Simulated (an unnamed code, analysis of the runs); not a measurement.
# Scatterers in a linear Ni chain, part 3 of 6

Which defect blocks the current most, and in which spin?

unnamed code; DFT PBE, plane waves, PAW; relaxation of a chain's period (the session's first sound run).

So far, absolute moment (μB): step 2 (relaxing the period) 1.19; step 3 (channels of the lead, other starting moments, k-mesh 1×1×37) 1.18.

## Step 5: Transmission, 15 atoms

This step: DFT PBE, plane waves, PAW; transmission of a junction in a chain (unnamed code).

The cell is now read as a scatterer between two semi-infinite leads, named by two sites one period apart. The scattering states in its self-consistent potential are matched to the leads' states at each energy. One point across is taken, as for a wire in vacuum.

The input, input.yaml:

```yaml
crystal:
  lattice:
    - [7.5, 0.0, 0.0]
    - [0.0, 7.5, 0.0]
    - [0.0, 0.0, 30.5176085856]
  atoms:
    - { symbol: Ni, position: [0.5, 0.5, 0.0], spin: 1.11 }
    - { symbol: Ni, position: [0.5, 0.5, 0.071428571], spin: 1.11 }
    - { symbol: Ni, position: [0.5, 0.5, 0.142857143], spin: 1.11 }
    - { symbol: Ni, position: [0.5, 0.5, 0.214285714], spin: 1.11 }
    - { symbol: Ni, position: [0.5, 0.609648737, 0.2835174318], spin: 1.04 }
    - { symbol: Ni, position: [0.5, 0.474587359, 0.3487454062], spin: 1.03 }
    - { symbol: Ni, position: [0.5, 0.6183799245, 0.4122249934], spin: 1.01 }
    - { symbol: Ni, position: [0.5, 0.4710063209, 0.4757509877], spin: 1.02 }
    - { symbol: Ni, position: [0.5, 0.4525014157, 0.5877089561], spin: 1.01 }
    - { symbol: Ni, position: [0.5, 0.5766240966, 0.6542305576], spin: 1.01 }
    - { symbol: Ni, position: [0.5, 0.410610517, 0.7145158526], spin: 1.03 }
    - { symbol: Ni, position: [0.5, 0.5, 0.785714286], spin: 1.11 }
    - { symbol: Ni, position: [0.5, 0.5, 0.857142857], spin: 1.11 }
    - { symbol: Ni, position: [0.5, 0.5, 0.928571429], spin: 1.11 }
    - { symbol: O, position: [0.5, 0.4980595193, 0.5321261606], spin: 0.36 }
magnetization:
  spin_polarized: true
kpoints:
  mp_grid: { grid: [1, 1, 4] }
scf:
  occupations: { method: fermi_dirac, width: 0.05 }
hamiltonian:
  xc: pbe
output:
  transmission:
    e_range: [-2, 2]
    de: 0.035
    kmesh: [1, 1]
    reduced_basis: true
    leads: [[13, 0]]
  dos: { projected: true, e_range: [-4, 3] }
  write_potential: true
  write_density: true
  volumetric_format: npy
  elf: true
```

On the command line:

```console
> dft run input.yaml --threads 4 --pin off --max-ram 8192MiB --backend cpu --events-out ev --progress --plain --runs-dir out
```

Numbers of over 12 decimals in the logs are rounded to 6 here.

Output:

```text
[...]
Crystal: 15 atoms, lattice volume = 1716.615 Å³
Basis set: ecut = 420 eV, 33693 PW (Γ)
Bands: 164, of which v1, the nominal top of the filled ones, is band 129 counted from 1 (128 counted from 0)
Symmetry: 2 space group operations
[...]
k-points: 3 of 4 (time reversal used)
[...]
Starting moments: Σ|m| = 15.28 μB on 15 of 15 sites
[...]
SCF iter   1: F=—  HF=-82266.990587 eV  |F-HF|=—  |Δ(HF+E_count)|=         —  Δρ=3.05e-2 (↑3.05e-2 ↓1.50e-2)  dr2=2.67e1  dr2_m=2.41e0  M=17.641 μB ∫|m|=17.987 μB  β_m=0.30  ethr=3.10e-3  ⟨swp⟩=6.5  Hψ=4013  notcnv=0  defer=61
[...]
SCF iter  30: F=-82286.174181 eV  HF=-82286.174182 eV  |F-HF|=6.75e-8  |Δ(HF+E_count)|=   9.78e-9  Δρ=2.13e-6 (↑1.71e-7 ↓2.13e-6)  dr2=7.83e-8  dr2_m=1.70e-8  M=15.887 μB ∫|m|=16.888 μB  ethr=7.68e-12  ⟨swp⟩=11.2  Hψ=5297  notcnv=0
SCF 1 converged in 30 iterations: F = -82286.174181 eV  dr2 = 7.83e-8
[...]
transmission: 76 of 456 steps passed
transmission: 114 of 456 steps passed
[...]
transmission: 456 of 456 steps passed
Symmetry: 1 space group operations
[...]
SCF iter   3: F=—  HF=-82286.174135 eV  |F-HF|=—  |Δ(HF+E_count)|=   8.19e-2  Δρ=1.29e-3 (↑8.63e-5 ↓1.29e-3)  dr2=9.92e-2  dr2_m=6.72e-3  M=15.885 μB ∫|m|=16.886 μB  ethr=3.88e-7  ⟨swp⟩=1.0  Hψ=2790  notcnv=0
[...]
WARN: The output density's exchange-correlation potential varies sharply where the density is thin. Do not read a vacuum level from v_tot or v_xc, or from such a field of the output density. On a cell that repeats whose density bears no net charge and no dipole along the vacuum's axis use v_es (v_loc + v_h of the components); under efield.dipole_correction with no amplitude use v_es + v_field, which holds any externa [...]
SCF converged after 30 iterations
Magnetization: 15.8872 μB (136.9436 up, 121.0564 down)
Absolute magnetization: 16.8919 μB (∫|ρ↑−ρ↓|, with the PAW one-centre terms)
[...]
Per-site moments (μB) at R_I (Å): [(1.106817, 0.899180), (1.100474, 0.899180), (1.124008, 0.899180), (1.087687, 0.899180), (1.045434, 0.921324), (1.036906, 0.914594), (1.016878, 0.914594), (1.022375, 0.714598), (1.015869, 0.713759), (1.011807, 0.916364), (1.031021, 0.916364), (1.104884, 0.899180), (1.105391, 0.899180), (1.111834, 0.899180), (0.356718, 0.713759)]
Free energy (F): -82286.174181 eV
[...]
Internal energy: -82285.881323 eV  (E = F + TS)
E sigma→0 (E₀):  -82286.027752 eV
Entropy (-TS):   -0.292859 eV (-19.524 meV/atom)
Fermi energy:    -2.749560 eV
[...]
--- Band table (eV; the first three rows and the last of 6) ---
  k-point 0 ↑: bands = [... 125 lower, -3.6847, -3.6658, -3.6422, -3.6141, -3.5829, -3.5632, -3.5306, -3.5142, ... 31 higher]
  k-point 1 ↑: bands = [... 125 lower, -3.6752, -3.6462, -3.6422, -3.6150, -3.5784, -3.5553, -3.5305, -3.5142, ... 31 higher]
  k-point 2 ↑: bands = [... 125 lower, -3.6695, -3.6422, -3.6335, -3.6097, -3.5733, -3.5331, -3.5142, -3.4947, ... 31 higher]
  k-point 2 ↓: bands = [... 125 lower, -2.6169, -2.5695, -2.5324, -2.5091, -2.5025, -2.4008, -2.3681, -2.2846, ... 31 higher]
--- Transmission ---
  basis      : 497 plane waves across, 38 finite elements along
  points     : 1, standing for a mesh of 1 x 1
[...]
crystal 0  : Ni1, at the sites [13, 0], period 2.1798 Å, over 15.26 Å; its Hamiltonian steps by up to 29.6 meV: too much for a lead, lay more layers or, if its atoms are ordered, name the step of that order
[...]
filled         : 3.8 meV under the level at which it is neutral
    channels       : 1.000000e0 up, 5.000000e0 down
[...]
junction   : crystal 0 to crystal 0, 0.40 to 28.74 Å
    transmission   : 4.029115e-1 up, 1.555576e0 down
    error estimate : 1.826323e-5 up, 5.835838e-4 down from the reduction of the transverse basis, at the most 4.747491e-3 at -1.405000 eV
    conductance    : 1.4501e14 S/m² at 300 K (1.4610e14 on every other energy)
    error estimate : 0.8 % from the energy spacing and 0.0 % from band edges of the leads and from resonances (wavevectors taken as independent; lower de), 0.0 % from the reduction of the transverse basis, 7.5 % from the steps of its leads' Hamiltonians or their offsets (lay more layers), 0.2 % from the distance to neutral
    resistance     : 4.4589e-3 Ω µm² beyond half of each lead's own
```

The job ended after 7 min (4 threads of Arm Neoverse V1, shared host; peak memory 5.5 GiB; 26 min of CPU time).

Numbers from this step:

```yaml
energy_at_zero_smearing: -82286.0278 eV
total_moment: 15.89 μB
absolute_moment: 16.89 μB
transmission_at_the_energy_nearest_the_fermi_level_spin_up: 0.4029
transmission_at_the_energy_nearest_the_fermi_level_spin_down: 1.556
step_of_the_lead_s_hamiltonian: 29.6 meV
conductance_of_the_junction: 1.053 G₀
```

Table of transmission by energy, zero at the Fermi level:

| energy (eV) | spin up | spin down |
| --- | --- | --- |
| -2.000 | 1.58 | 0.180 |
| -1.790 | 1.76 | 0.736 |
| -1.755 | 1.86 | 0.680 |
| -1.615 | 1.60 | 0.342 |
| -1.510 | 2.16 | 0.138 |
| -1.405 | 1.29 | 0.350 |
| -1.335 | 1.82 | 0.506 |
| -1.195 | 0.795 | 0.766 |
| -1.090 | 1.57 | 1.66 |
| -0.985 | 1.25 | 1.94 |
| -0.915 | 1.28 | 2.38 |
| -0.810 | 0.770 | 1.90 |
| -0.600 | 0.993 | 0.518 |
| -0.390 | 0.622 | 1.91 |
| -0.215 | 0.499 | 2.80 |
| -0.005 | 0.403 | 1.56 |
| 0.205 | 0.349 | 1.92 |
| 0.415 | 0.318 | 1.03 |
| 0.590 | 0.299 | 0.981 |
| 0.800 | 0.283 | 0.634 |
| 1.010 | 0.270 | 0.551 |
| 1.185 | 0.258 | 0.459 |
| 1.395 | 0.238 | 0.393 |
| 1.605 | 0.201 | 0.363 |
| 1.815 | 0.139 | 0.328 |

Open channels of the lead against energy, zero at the Fermi level:

| energy (eV) | spin up | spin down |
| --- | --- | --- |
| -2.00 | 3 | 1 |
| -1.90 | 3 | 1 |
| -1.79 | 5 | 3 |
| -1.69 | 5 | 3 |
| -1.58 | 5 | 3 |
| -1.48 | 5 | 3 |
| -1.37 | 4 | 3 |
| -1.23 | 5 | 3 |
| -1.12 | 5 | 4 |
| -1.02 | 5 | 4 |
| -0.92 | 5 | 4 |
| -0.81 | 4 | 4 |
| -0.70 | 3 | 5 |
| -0.60 | 1 | 5 |
| -0.49 | 1 | 5 |
| -0.39 | 1 | 6 |
| -0.28 | 1 | 6 |
| -0.18 | 1 | 6 |
| -0.07 | 1 | 5 |
| -0.01 | 1 | 5 |
| 0.07 | 1 | 5 |
| 0.17 | 1 | 4 |
| 0.28 | 1 | 4 |
| 0.38 | 1 | 4 |
| 0.48 | 1 | 3 |
| 0.59 | 1 | 3 |
| 0.69 | 1 | 1 |
| 0.80 | 1 | 1 |
| 0.91 | 1 | 1 |
| 1.01 | 1 | 1 |
| 1.11 | 1 | 1 |
| 1.22 | 1 | 1 |
| 1.36 | 1 | 1 |
| 1.47 | 1 | 1 |
| 1.57 | 1 | 1 |
| 1.68 | 1 | 1 |
| 1.78 | 1 | 1 |
| 1.89 | 1 | 1 |
| 1.99 | 1 | 1 |

Projected DOS an atom over height of the atomic layer and energy from the Fermi level. Layers: Ni Ni Ni Ni Ni Ni Ni Ni O Ni Ni Ni Ni Ni Ni (hydrogen named only where alone); broadened by a Gaussian of 0.15 eV, since few k-points sample the long cell.

Ten even steps from '0' (0.01 states/eV) to '9' (6.21 states/eV), each cell a mean:
```
000000000000000
000000000000000
000000011100000
111100111110111
232222210122232
333433320233433
544554450544545
555554471845555
655555572655565
676788860688767
776999970899877
777877860687777
667544530254676
454333320232345
121222320232212
211223310143211
122223210122222
222122212122122
111112113111111
000110001000100
100000000000000
001000002000010
```
Columns: height of the atomic layer (Å) from 0 to 28.3 (not evenly spaced); rows upwards: energy from the Fermi level (eV) from -3.98 to 1.47.

Spin density in the cb plane at fractional x = 0.500, with atoms of Ni and O within 0.2 Å of it.

Values in e/Å³, 11 rows by 16 columns, each cell a mean:
```
0.0 0.0 0.0 0.0 0.0 0.0 0.0 0.0 0.0 0.0 0.0 0.0 0.0 0.0 0.0 0.0
0.0 0.0 0.0 0.0 0.0 0.0 0.0 0.0 0.0 0.0 0.0 0.0 0.0 0.0 0.0 0.0
0.0 0.0 0.0 0.0 0.0 0.0 0.0 0.0 0.0 0.0 0.0 0.0 0.0 0.0 0.0 0.0
0.0 0.7 0.0 0.0 0.0 0.8 0.0 0.0 0.0 0.0 0.0 0.0 0.1 0.0 0.0 0.0
0.0 1.4 0.0 0.1 0.0 1.1 0.0 0.1 0.1 0.1 0.0 0.0 1.4 0.3 0.0 0.0
0.0 0.0 0.0 1.6 0.0 0.0 0.1 1.7 0.1 0.2 1.3 0.2 0.1 0.0 0.3 0.0
0.0 0.0 0.0 0.3 0.0 0.0 0.1 0.4 0.0 0.0 0.7 0.2 0.0 0.0 1.6 0.1
0.0 0.0 0.0 0.0 0.0 0.0 0.0 0.0 0.0 0.0 0.0 0.0 0.0 0.0 0.1 0.0
0.0 0.0 0.0 0.0 0.0 0.0 0.0 0.0 0.0 0.0 0.0 0.0 0.0 0.0 0.0 0.0
0.0 0.0 0.0 0.0 0.0 0.0 0.0 0.0 0.0 0.0 0.0 0.0 0.0 0.0 0.0 0.0
0.0 0.0 0.0 0.0 0.0 0.0 0.0 0.0 0.0 0.0 0.0 0.0 0.0 0.0 0.0 0.0
```
Columns run along c (16.0 Å, from fractional 0.24 to 0.77 of the cell), rows up along b (7.5 Å). Atoms in or near the plane, at fractional coordinates: Ni at (0.28, 0.61), Ni at (0.35, 0.47), Ni at (0.41, 0.62), Ni at (0.48, 0.47), Ni at (0.59, 0.45), Ni at (0.65, 0.58), Ni at (0.71, 0.41), O at (0.53, 0.50).

Electrostatic potential energy in the cb plane at fractional x = 0.500, with atoms of Ni and O within 0.2 Å of it. With pseudopotentials it is smooth inside the atoms' cores, unlike the true potential.

Ten even steps from '0' (-65 eV) to '9' (3 eV), each cell a mean:
```
99999999999999999999999999999999999999999999
99999999999999999999999999999999999999999999
99999999999999999999999999999999999999999999
99999999999999999999999999999999999999999999
99998999999999889999999999999999999999999999
99865789999997457899999999999999988889999999
98510279999983003899999999999999864468999999
88300168888872002798899999999999830027999999
78510278645784114875468745887678720017999998
58865786100488668840026411562126852148766787
58999996100389999830016522650004887788410377
89999997312699999851137877861015899998200178
99999999767899999986679999986458999998410379
99999999999999999999999999998889999999755789
99999999999999999999999999999999999999988999
99999999999999999999999999999999999999999999
99999999999999999999999999999999999999999999
99999999999999999999999999999999999999999999
99999999999999999999999999999999999999999999
99999999999999999999999999999999999999999999
```
Columns run along c (16.0 Å, from fractional 0.24 to 0.77 of the cell; values clipped at the 3rd and 97th percentile), rows up along b (7.5 Å). Atoms in or near the plane, at fractional coordinates: Ni at (0.28, 0.61), Ni at (0.35, 0.47), Ni at (0.41, 0.62), Ni at (0.48, 0.47), Ni at (0.59, 0.45), Ni at (0.65, 0.58), Ni at (0.71, 0.41), O at (0.53, 0.50).

Valence density in the cb plane at fractional x = 0.500, with atoms of Ni and O within 0.2 Å of it. It is the smooth field of the valence electrons, not physical close to the nuclei.

Ten steps, logarithmic in the rise over the least value, from '0' (0 e/Å³) to '9' (46 e/Å³), each cell a mean:
```
00000000000000000000000000000000000000000000
00000000000000000000000000000000000000000000
00000000000000000000000000000000000000000000
00000000000000000000000000000000000000000000
00000000000000000000000000000000000000000000
00123200000002332000000000000000001100000000
01367510000014874100000000000000024420000000
11489721111116995111100111100000148851000000
21378521343214774113421244211221159962100001
31123212687311221137852455325752136641122111
21000012798410000148973355337983112211477411
10000001465200000026742233226872000001599621
00000000122000000002210011013431000001477510
00000000000000000000000000000100000000133100
00000000000000000000000000000000000000000000
00000000000000000000000000000000000000000000
00000000000000000000000000000000000000000000
00000000000000000000000000000000000000000000
00000000000000000000000000000000000000000000
00000000000000000000000000000000000000000000
```
Columns run along c (16.0 Å, from fractional 0.24 to 0.77 of the cell), rows up along b (7.5 Å). Atoms in or near the plane, at fractional coordinates: Ni at (0.28, 0.61), Ni at (0.35, 0.47), Ni at (0.41, 0.62), Ni at (0.48, 0.47), Ni at (0.59, 0.45), Ni at (0.65, 0.58), Ni at (0.71, 0.41), O at (0.53, 0.50).

By hand: the program gives 1.4501 × 10^14 S/m² over the cell's cross-section of 56.25 Å² = 5.625 × 10^-19 m², so one cell conducts 8.157 × 10^-5 S. Divided by G0 = 2e²/h = 7.748 × 10^-5 S this is 1.05 G0, a resistance of 12.3 kΩ.

The conductance is 1.05 G₀, with 1 spin-up and 5 spin-down channels open in the lead. The lead's Hamiltonian steps by 29.6 meV, which the program calls too much for a lead. The largest term of the program's error estimate is 8 %.

## Step 6: Conductance and thermopower from T(E), 15 atoms

This step: Landauer integrals over the computed T(E), interpolated linearly between its energies (analysis of the runs above).

Conductance and thermopower are moments of T(E) over the thermal window; sliding the window along E stands for a gate that leaves T(E) rigid.

Numbers from this step:

- conductance at 300 K, interpolated from T(E): 1.056 G₀
- thermopower at 300 K: -0.7280 μV/K
- Lorenz number over L0: 1.100
- spin polarisation of the transmission: -59.73 %

T(E) held rigid; rough near sharp steps of T(E). The conductance at 300 K by shift of the leads' level:

shift of the leads' level (eV), conductance at 300 K (G₀) and a bar from the least value:
```
     -1.6       1.02 ##################
     -1.4       0.96 ################
     -1.2       0.86 ##############
     -1.0       1.52 ##############################
     -0.8       1.36 ##########################
     -0.6       0.73 ###########
     -0.4       1.04 ##################
     -0.2       1.53 ##############################
      0.0       1.06 ###################
      0.2       1.10 ####################
      0.4       0.72 ###########
      0.6       0.54 ######
      0.8       0.45 ####
      1.0       0.41 ###
      1.2       0.36 ##
      1.4       0.32 #
      1.6       0.28
```

T(E) held rigid; rough near sharp steps of T(E). Table of thermopower at 300 K by shift of the leads' level:

| shift of the leads' level (eV) | thermopower at 300 K (μV/K) |
| --- | --- |
| -1.6 | 0.147 |
| -1.4 | 6.37 |
| -1.2 | -30.4 |
| -1.0 | -14.4 |
| -0.8 | -0.115 |
| -0.6 | 73.9 |
| -0.4 | -38.0 |
| -0.2 | 4.25 |
| 0.0 | -0.728 |
| 0.2 | 1.11 |
| 0.4 | 17.4 |
| 0.6 | 32.0 |
| 0.8 | -4.81 |
| 1.0 | 5.43 |
| 1.2 | 5.09 |
| 1.4 | 3.94 |
| 1.6 | 4.56 |

The two levels move by half the bias each and T(E) is held rigid. The current from the zero-bias T(E) by bias:

| bias (V) | current from the zero-bias T(E) (μA) |
| --- | --- |
| 0.000 | 0 |
| 0.100 | 8.31 |
| 0.200 | 17.2 |
| 0.300 | 26.7 |
| 0.400 | 36.7 |
| 0.500 | 46.9 |
| 0.600 | 56.6 |
| 0.700 | 65.3 |
| 0.800 | 72.9 |
| 0.900 | 79.0 |
| 1.000 | 83.9 |
| 1.100 | 88.2 |
| 1.200 | 92.6 |
| 1.300 | 98.1 |
| 1.400 | 104 |
| 1.500 | 111 |
| 1.600 | 118 |
| 1.700 | 125 |
| 1.800 | 133 |
| 1.900 | 141 |
| 2.000 | 149 |

By hand, Mott's formula: S = −(π²k²T/3e) d ln T/dE, and π²k²T/3e = 7.33 μV/K × eV at 300 K. The computed T is 2.34 at -0.075 eV and 2.36 at +0.065 eV (both spins added), so d ln T/dE ≈ 0.0815 per eV and S ≈ -0.597 μV/K, against -0.728 from the integrals.

The thermopower is -0.728 μV/K. The Lorenz ratio is 1.10, where the Wiedemann-Franz law gives 1. Moving the level by up to 0.1 eV either way gives -3.7 to 18 μV/K.

(Continued in part 4 of 6.)

[Logs are printed without paths, hosts, clocks, repeated set-up lines and the standing remarks that a program may print on its own settings, such as how far it seeks lower states.]

[Hosts, paths, dates, database ids (printed as entryN), source tags and the programs' standing remarks are cut or masked in the printed files.]
